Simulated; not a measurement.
# A frame of liquid ZrO2 from 3073 K (195 atoms): geometry optimisation, part 2 of 3

Wanted: the relaxed structure of a frame of liquid ZrO2 from 3073 K (195 atoms) and its electronic structure.

Kohn-Sham DFT, PBE, PAW (set soft_2), plane waves.

The cell: 130 O and 65 Zr. The network of bonds at the start is that of the classical potential that made the cell. The Brillouin zone is sampled at Γ only, in a cell whose shortest periodic width is 14 Å.

So far. Step 2 (Single point at the start): Neighbours are counted within 2.82 Å (O-Zr).

### Step 3. Relaxation

The atoms are relaxed in the fixed cell, aiming at the force tolerance of the input.

The input, input.yaml:

```yaml
crystal:
  lattice:
    - [14.398, 0.0, 0.0]
    - [0.0, 14.398, 0.0]
    - [0.0, 0.0, 14.398]
  atoms:
    [... the 195 atom lines of step 2 ...]
kpoints:
  mp_grid: { grid: [1, 1, 1] }
hamiltonian:
  xc: pbe
scf:
  occupations: { method: fermi_dirac, width: 0.265 }
output:
  forces: true
relax:
  f_tol: 0.03
  max_steps: 200
```

Launch:

```console
dft run input.yaml --threads 8 --pin off --max-ram 15872MiB --backend cpu --events-out ev --progress --plain --runs-dir out
```

Numbers of over 12 decimals in the logs are rounded to 6 here.

Output:

```text
[...]
Crystal: 195 atoms, lattice volume = 2984.740 Å³
Basis set: ecut = 420 eV, 58077 PW (Γ), exchange–correlation on 200×200×200 points (8 copies of the dense FFT grid, shifted against one another)
Bands: 1041, of which v1, the nominal top of the filled ones, is band 780 counted from 1 (779 counted from 0)
Symmetry: 1 space group operations
[...]
k-points: 1
[...]
SCF iter   1: F=—  HF=-345952.375754 eV  |F-HF|=—  |Δ(HF+E_count)|=         —  Δρ=5.25e-3  dr2=1.10e0  ethr=1.77e-3  ⟨swp⟩=5.0  Hψ=3709  notcnv=0
[...]
SCF iter   9: F=-345952.265712 eV  HF=-345952.265711 eV  |F-HF|=1.53e-6  |Δ(HF+E_count)|=   2.11e-5  Δρ=1.49e-5  dr2=1.08e-5  ethr=1.44e-9  ⟨swp⟩=3.0  Hψ=2599  notcnv=0
SCF 1 converged in 9 iterations: F = -345952.265712 eV  dr2 = 1.08e-5
[...]
relax step   1: F+E_penalty+E_count = -345952.26571240 eV  Δ(F+E_penalty+E_count) = +0.000e0 eV  max|allowed force component| = 5.479e0 eV/Å  Δτ_max = 0.0000 Å  (9 SCF iters, dr2 threshold 2.25e-5 eV, accepted)
[...]
relax step   2: F+E_penalty+E_count = -345980.64624714 eV  Δ(F+E_penalty+E_count) = -2.838e1 eV  max|allowed force component| = 2.572e0 eV/Å  Δτ_max = 0.1950 Å  (8 SCF iters, dr2 threshold 1.00e-4 eV, accepted)
[...]
relax step   3: F+E_penalty+E_count = -345995.51447373 eV  Δ(F+E_penalty+E_count) = -1.487e1 eV  max|allowed force component| = 1.334e0 eV/Å  Δτ_max = 0.1968 Å  (8 SCF iters, dr2 threshold 1.00e-4 eV, accepted)
relax step   4: F+E_penalty+E_count = -346004.10103961 eV  Δ(F+E_penalty+E_count) = -8.587e0 eV  max|allowed force component| = 9.336e-1 eV/Å  Δτ_max = 0.1950 Å  (8 SCF iters, dr2 threshold 1.00e-4 eV, accepted)
relax step   5: F+E_penalty+E_count = -346008.57350832 eV  Δ(F+E_penalty+E_count) = -4.472e0 eV  max|allowed force component| = 7.635e-1 eV/Å  Δτ_max = 0.1994 Å  (8 SCF iters, dr2 threshold 1.00e-4 eV, accepted)
relax step   6: F+E_penalty+E_count = -346011.30664243 eV  Δ(F+E_penalty+E_count) = -2.733e0 eV  max|allowed force component| = 6.863e-1 eV/Å  Δτ_max = 0.1963 Å  (8 SCF iters, dr2 threshold 1.00e-4 eV, accepted)
relax step   7: F+E_penalty+E_count = -346012.83102400 eV  Δ(F+E_penalty+E_count) = -1.524e0 eV  max|allowed force component| = 6.707e-1 eV/Å  Δτ_max = 0.2000 Å  (7 SCF iters, dr2 threshold 1.00e-4 eV, accepted)
relax step   8: F+E_penalty+E_count = -346013.89981573 eV  Δ(F+E_penalty+E_count) = -1.069e0 eV  max|allowed force component| = 8.185e-1 eV/Å  Δτ_max = 0.1970 Å  (7 SCF iters, dr2 threshold 1.00e-4 eV, accepted)
relax step   9: F+E_penalty+E_count = -346014.58430585 eV  Δ(F+E_penalty+E_count) = -6.845e-1 eV  max|allowed force component| = 5.912e-1 eV/Å  Δτ_max = 0.2000 Å  (7 SCF iters, dr2 threshold 1.00e-4 eV, accepted)
relax step  10: F+E_penalty+E_count = -346015.23949961 eV  Δ(F+E_penalty+E_count) = -6.552e-1 eV  max|allowed force component| = 3.768e-1 eV/Å  Δτ_max = 0.1962 Å  (6 SCF iters, dr2 threshold 1.00e-4 eV, accepted)
relax step  11: F+E_penalty+E_count = -346016.24334237 eV  Δ(F+E_penalty+E_count) = -1.004e0 eV  max|allowed force component| = 5.759e-1 eV/Å  Δτ_max = 0.2000 Å  (8 SCF iters, dr2 threshold 5.77e-5 eV, accepted)
relax step  12: F+E_penalty+E_count = -346016.97512349 eV  Δ(F+E_penalty+E_count) = -7.318e-1 eV  max|allowed force component| = 4.070e-1 eV/Å  Δτ_max = 0.1907 Å  (7 SCF iters, dr2 threshold 1.00e-4 eV, accepted)
relax step  13: F+E_penalty+E_count = -346017.73250711 eV  Δ(F+E_penalty+E_count) = -7.574e-1 eV  max|allowed force component| = 3.168e-1 eV/Å  Δτ_max = 0.2000 Å  (8 SCF iters, dr2 threshold 8.28e-5 eV, accepted)
relax step  14: F+E_penalty+E_count = -346018.02928951 eV  Δ(F+E_penalty+E_count) = -2.968e-1 eV  max|allowed force component| = 1.825e-1 eV/Å  Δτ_max = 0.2000 Å  (7 SCF iters, dr2 threshold 5.01e-5 eV, accepted)
relax step  15: F+E_penalty+E_count = -346018.17132879 eV  Δ(F+E_penalty+E_count) = -1.420e-1 eV  max|allowed force component| = 7.261e-2 eV/Å  Δτ_max = 0.2000 Å  (8 SCF iters, dr2 threshold 1.10e-5 eV, accepted)
relax step  16: F+E_penalty+E_count = -346018.28663584 eV  Δ(F+E_penalty+E_count) = -1.153e-1 eV  max|allowed force component| = 1.465e-1 eV/Å  Δτ_max = 0.2000 Å  (11 SCF iters, accepted)
relax step  17: F+E_penalty+E_count = -346018.35677511 eV  Δ(F+E_penalty+E_count) = -7.014e-2 eV  max|allowed force component| = 2.231e-1 eV/Å  Δτ_max = 0.1949 Å  (9 SCF iters, dr2 threshold 3.40e-6 eV, accepted)
relax step  18: F+E_penalty+E_count = -346018.40221920 eV  Δ(F+E_penalty+E_count) = -4.544e-2 eV  max|allowed force component| = 4.750e-1 eV/Å  Δτ_max = 0.1931 Å  (7 SCF iters, dr2 threshold 4.98e-5 eV, accepted)
relax step  19: F+E_penalty+E_count = -346018.62525856 eV  Δ(F+E_penalty+E_count) = -2.230e-1 eV  max|allowed force component| = 1.811e-1 eV/Å  Δτ_max = 0.2000 Å  (7 SCF iters, dr2 threshold 1.00e-4 eV, accepted)
relax step  20: F+E_penalty+E_count = -346018.82041908 eV  Δ(F+E_penalty+E_count) = -1.952e-1 eV  max|allowed force component| = 2.929e-1 eV/Å  Δτ_max = 0.1948 Å  (8 SCF iters, dr2 threshold 4.77e-6 eV, accepted)
relax step  21: F+E_penalty+E_count = -346019.01958924 eV  Δ(F+E_penalty+E_count) = -1.992e-1 eV  max|allowed force component| = 2.988e-1 eV/Å  Δτ_max = 0.1936 Å  (7 SCF iters, dr2 threshold 1.25e-5 eV, accepted)
relax step  22: F+E_penalty+E_count = -346019.29627123 eV  Δ(F+E_penalty+E_count) = -2.767e-1 eV  max|allowed force component| = 2.034e-1 eV/Å  Δτ_max = 0.2000 Å  (7 SCF iters, dr2 threshold 8.93e-5 eV, accepted)
relax step  23: F+E_penalty+E_count = -346019.33292887 eV  Δ(F+E_penalty+E_count) = -3.666e-2 eV  max|allowed force component| = 3.870e-1 eV/Å  Δτ_max = 0.0946 Å  (7 SCF iters, dr2 threshold 1.92e-5 eV, accepted)
relax step  24: F+E_penalty+E_count = -346019.42276013 eV  Δ(F+E_penalty+E_count) = -8.983e-2 eV  max|allowed force component| = 2.729e-1 eV/Å  Δτ_max = 0.2000 Å  (7 SCF iters, dr2 threshold 6.94e-5 eV, accepted)
relax step  25: F+E_penalty+E_count = -346019.45251059 eV  Δ(F+E_penalty+E_count) = -2.975e-2 eV  max|allowed force component| = 1.848e-1 eV/Å  Δτ_max = 0.0313 Å  (6 SCF iters, dr2 threshold 3.70e-5 eV, accepted)
[...]
relax step  27: F+E_penalty+E_count = -346019.44869018 eV  Δ(F+E_penalty+E_count) = +2.133e-2 eV  max|allowed force component| = 2.954e-1 eV/Å  Δτ_max = 0.2000 Å  (9 SCF iters, dr2 threshold 2.52e-6 eV, rejected (line search))
relax step  28: F+E_penalty+E_count = -346019.49418004 eV  Δ(F+E_penalty+E_count) = -2.416e-2 eV  max|allowed force component| = 5.104e-2 eV/Å  Δτ_max = 0.0988 Å  (10 SCF iters, accepted)
relax step  29: F+E_penalty+E_count = -346019.50048456 eV  Δ(F+E_penalty+E_count) = -6.305e-3 eV  max|allowed force component| = 6.130e-2 eV/Å  Δτ_max = 0.0683 Å  (9 SCF iters, accepted)
[...]
relax step  32: F+E_penalty+E_count = -346019.56694948 eV  Δ(F+E_penalty+E_count) = -3.278e-2 eV  max|allowed force component| = 1.744e-1 eV/Å  Δτ_max = 0.1945 Å  (7 SCF iters, dr2 threshold 2.40e-5 eV, accepted)
relax step  33: F+E_penalty+E_count = -346019.60096453 eV  Δ(F+E_penalty+E_count) = -3.402e-2 eV  max|allowed force component| = 1.657e-1 eV/Å  Δτ_max = 0.0366 Å  (6 SCF iters, dr2 threshold 3.04e-5 eV, accepted)
relax step  34: F+E_penalty+E_count = -346019.61809489 eV  Δ(F+E_penalty+E_count) = -1.713e-2 eV  max|allowed force component| = 3.335e-1 eV/Å  Δτ_max = 0.0603 Å  (6 SCF iters, dr2 threshold 2.48e-5 eV, accepted)
relax step  35: F+E_penalty+E_count = -346019.64709020 eV  Δ(F+E_penalty+E_count) = -2.900e-2 eV  max|allowed force component| = 1.679e-1 eV/Å  Δτ_max = 0.0703 Å  (5 SCF iters, dr2 threshold 1.00e-4 eV, accepted)
relax step  36: F+E_penalty+E_count = -346019.73637044 eV  Δ(F+E_penalty+E_count) = -8.928e-2 eV  max|allowed force component| = 2.351e-1 eV/Å  Δτ_max = 0.2000 Å  (8 SCF iters, dr2 threshold 7.15e-6 eV, accepted)
relax step  37: F+E_penalty+E_count = -346019.84843586 eV  Δ(F+E_penalty+E_count) = -1.121e-1 eV  max|allowed force component| = 4.194e-1 eV/Å  Δτ_max = 0.1901 Å  (7 SCF iters, dr2 threshold 1.40e-5 eV, accepted)
relax step  38: F+E_penalty+E_count = -346019.95560937 eV  Δ(F+E_penalty+E_count) = -1.072e-1 eV  max|allowed force component| = 6.063e-1 eV/Å  Δτ_max = 0.1980 Å  (6 SCF iters, dr2 threshold 1.00e-4 eV, accepted)
relax step  39: F+E_penalty+E_count = -346020.15462328 eV  Δ(F+E_penalty+E_count) = -1.990e-1 eV  max|allowed force component| = 1.908e-1 eV/Å  Δτ_max = 0.2000 Å  (7 SCF iters, dr2 threshold 1.00e-4 eV, accepted)
relax step  40: F+E_penalty+E_count = -346020.14584426 eV  Δ(F+E_penalty+E_count) = +8.779e-3 eV  max|allowed force component| = 2.728e-1 eV/Å  Δτ_max = 0.1484 Å  (9 SCF iters, dr2 threshold 3.60e-6 eV, rejected (line search))
relax step  41: F+E_penalty+E_count = -346020.18747457 eV  Δ(F+E_penalty+E_count) = -3.285e-2 eV  max|allowed force component| = 1.450e-1 eV/Å  Δτ_max = 0.0728 Å  (10 SCF iters, accepted)
relax step  42: F+E_penalty+E_count = -346020.18424568 eV  Δ(F+E_penalty+E_count) = +3.229e-3 eV  max|allowed force component| = 2.086e-1 eV/Å  Δτ_max = 0.0570 Å  (7 SCF iters, dr2 threshold 2.08e-6 eV, rejected (line search))
relax step  43: F+E_penalty+E_count = -346020.19741160 eV  Δ(F+E_penalty+E_count) = -9.937e-3 eV  max|allowed force component| = 5.458e-2 eV/Å  Δτ_max = 0.0272 Å  (9 SCF iters, accepted)
relax step  44: F+E_penalty+E_count = -346020.19457340 eV  Δ(F+E_penalty+E_count) = +2.838e-3 eV  max|allowed force component| = 6.427e-2 eV/Å  Δτ_max = 0.0500 Å  (9 SCF iters, rejected (line search))
relax step  45: F+E_penalty+E_count = -346020.19942507 eV  Δ(F+E_penalty+E_count) = -2.013e-3 eV  max|allowed force component| = 3.055e-2 eV/Å  Δτ_max = 0.0240 Å  (9 SCF iters, accepted)
[...]
relax step  46: F+E_penalty+E_count = -346020.19981015 eV  Δ(F+E_penalty+E_count) = -3.851e-4 eV  max|allowed force component| = 1.847e-2 eV/Å  Δτ_max = 0.0104 Å  (7 SCF iters, accepted)
SCF converged after 7 iterations
Free energy (F): -346020.199810 eV
[...]
Internal energy: -346020.036443 eV  (E = F + TS)
E sigma→0 (E₀):  -346020.118126 eV
Entropy (-TS):   -0.163367 eV (-0.838 meV/atom)
Fermi energy:    8.430333 eV
[...]
--- Forces (eV/Å), atoms counted from 1 ---
  atom   1  O      0.00066612     0.00088817    -0.00260838
  atom   2  O     -0.00203918     0.00259013    -0.00531290
  atom   3  O     -0.00106526     0.00052580    -0.00129272
  atom   4  O     -0.00095721    -0.00226739     0.00195307
  atom   5  O      0.00333538     0.00252879     0.00085061
  atom   6  O      0.00055517    -0.00148393     0.00054476
  atom   7  O     -0.00291803     0.00438387     0.00191359
  atom   8  O     -0.00293025    -0.00139900    -0.00024536
  atom   9  O      0.00192991    -0.00106909     0.00037179
  atom  10  O     -0.00435409     0.00094748    -0.00091603
  atom  11  O     -0.00763322    -0.00241538    -0.00313245
  atom  12  O     -0.00015597    -0.00036060    -0.00095466
  atom  13  O     -0.00324197     0.00277566    -0.00139833
  atom  14  O     -0.00617317     0.00228462     0.00451997
[...]
atom 194  Zr    -0.00134247     0.00393255    -0.00047584
  atom 195  Zr    -0.00101238    -0.00471911     0.00166299
  max |Σ_I F_I| component: 7.09e-5 eV/Å
--- Relaxed structure (46 steps of the walk, 42 accepted, 0 SCFs on fresh bases) ---
  F+E_penalty+E_count = -346020.19981015 eV   max|allowed force component| = 1.847e-2 eV/Å
  atoms:
    - { symbol: O, position: [0.484084, 0.651885, 0.217902] }
    - { symbol: O, position: [0.011572, 0.204142, 0.407946] }
    - { symbol: O, position: [0.649507, 1.008405, 0.710273] }
    - { symbol: O, position: [0.717230, 0.408241, 0.775623] }
[...]
- { symbol: Zr, position: [0.522767, 0.837459, 0.974897] }
```

It took 48 min on 8 threads of Arm Neoverse V1, shared host; peak memory 6.6 GiB.

Step by step (22 of 46):

| step | energy less that of the first step (eV) | largest force component (eV/Å) |
| --- | --- | --- |
| 1 | 0.0000 | 5.4791 |
| 3 | -43.2488 | 1.3344 |
| 5 | -56.3078 | 0.7635 |
| 7 | -60.5653 | 0.6707 |
| 10 | -62.9738 | 0.3768 |
| 12 | -64.7094 | 0.4070 |
| 14 | -65.7636 | 0.1825 |
| 16 | -66.0209 | 0.1465 |
| 18 | -66.1365 | 0.4750 |
| 20 | -66.5547 | 0.2929 |
| 22 | -67.0306 | 0.2034 |
| 25 | -67.1868 | 0.1848 |
| 27 | -67.1830 | 0.2954 |
| 29 | -67.2348 | 0.0613 |
| 31 | -67.2685 | 0.1550 |
| 33 | -67.3353 | 0.1657 |
| 35 | -67.3814 | 0.1679 |
| 37 | -67.5827 | 0.4194 |
| 40 | -67.8801 | 0.2728 |
| 42 | -67.9185 | 0.2086 |
| 44 | -67.9289 | 0.0643 |
| 46 | -67.9341 | 0.0185 |

Relaxation steps 27, 40, 42, 44 were tried and not accepted.

The atoms that moved most (Å):

```csv
atom,dx,dy,dz,length
O1,-0.360,0.324,1.270,1.360
O56,-0.627,-1.191,-0.049,1.347
O57,-0.075,0.899,-0.990,1.339
O120,-0.158,0.238,-1.285,1.316
O54,-0.406,-1.197,0.068,1.266
O126,-1.084,0.090,-0.553,1.220
Zr142,0.710,0.810,-0.528,1.200
O81,0.860,0.369,0.749,1.199
```

The relaxation changed the energy by -348 meV/atom, and atoms moved by 0.67 Å r.m.s., 1.4 Å at most.

### Step 4. Distances and neighbours after relaxation

Bonds before and after, by the cutoffs listed below:

```
pair  bonds before  bonds after  mean before (Å)  mean after (Å)  spread before (Å)  spread after (Å)
O-Zr           378          371            2.216           2.141              0.208             0.152
```

Density 4.46 g/cm³, 15.31 Å³ an atom.

Pair distribution functions g(r), in bins of 0.2 Å:

```
r (Å)  total   O-O  O-Zr  Zr-Zr
 1.80   0.04  0.00  0.08   0.00
 2.00   2.55  0.00  5.74   0.00
 2.20   2.04  0.00  4.57   0.00
 2.40   0.40  0.05  0.85   0.00
 2.60   0.70  1.35  0.23   0.00
 2.80   1.09  2.41  0.05   0.00
 3.00   1.00  2.17  0.08   0.00
 3.20   1.00  1.74  0.17   1.39
 3.40   0.97  1.11  0.40   2.67
 3.60   0.80  0.93  0.50   1.51
 3.80   0.97  0.55  0.96   2.65
 4.00   1.06  0.93  1.02   1.76
 4.20   1.00  0.80  1.29   0.71
 4.40   0.98  0.76  1.31   0.58
 4.60   1.05  0.58  1.66   0.51
 4.80   1.00  0.72  1.40   0.51
 5.00   1.01  0.87  1.23   0.70
 5.20   1.01  1.10  1.00   0.71
 5.40   1.07  1.29  0.88   0.92
 5.60   1.11  1.35  0.85   1.20
 5.80   0.96  1.16  0.75   1.05
 6.00   1.00  1.17  0.80   1.12
 6.20   0.93  1.04  0.80   1.04
 6.40   0.94  0.97  0.83   1.27
 6.60   0.97  0.91  0.97   1.21
 6.80   1.02  0.93  1.08   1.06
 7.00   0.97  0.82  1.15   0.84
```

Bonds by pair of elements; cutoffs follow the first minimum of g(r), held within bounds set by covalent radii, and pairs that aren't listed don't count as bonded:

```
pair A-B  cutoff (Å)  bonds  mean length (Å)  spread (Å)  shortest (Å)  B about A  A about B
    O-Zr        2.88    371             2.14       0.152          1.89       2.85       5.71
```

How many atoms have how many bonded neighbours:

```csv
element,mean,2,3,4,5,6,7,8
O,2.85,33,83,14,0,0,0,0
Zr,5.71,0,0,1,24,34,5,1
```

Bond angles (no mean is given where the spread exceeds 20°):

```csv
angle,count,mean (°),spread (°)
O-Zr-O,889,-,-
Zr-O-Zr,366,118,19.8
```

Bond length by coordination (bonds to H left out):

| element | coordination | atoms | mean bond length (Å) |
| --- | --- | --- | --- |
| O | 2 | 33 | 1.99 |
| O | 3 | 83 | 2.15 |
| O | 4 | 14 | 2.29 |
| Zr | 4 | 1 | 2.02 |
| Zr | 5 | 24 | 2.08 |
| Zr | 6 | 34 | 2.15 |
| Zr | 7 | 5 | 2.24 |
| Zr | 8 | 1 | 2.30 |

For some of the pairs, g(r) has its first main peak near 2.8 Å (O-O) and 2.1 Å (O-Zr). With the cutoffs above, 64 % of O atoms have 3 and 52 % of Zr atoms have 6 bonded neighbours. Bonds at O atoms with 2 neighbours average 1.99 Å, against 2.29 Å at those with 4.

(Continued in part 3 of 3.)

[Logs are printed without paths, hosts, clocks, repeated set-up lines and the standing remarks that a program may print on its own settings, such as how far it seeks lower states.]

[Hosts, paths, dates, database ids (printed as entryN), source tags and the programs' standing remarks are cut or masked in the printed files.]
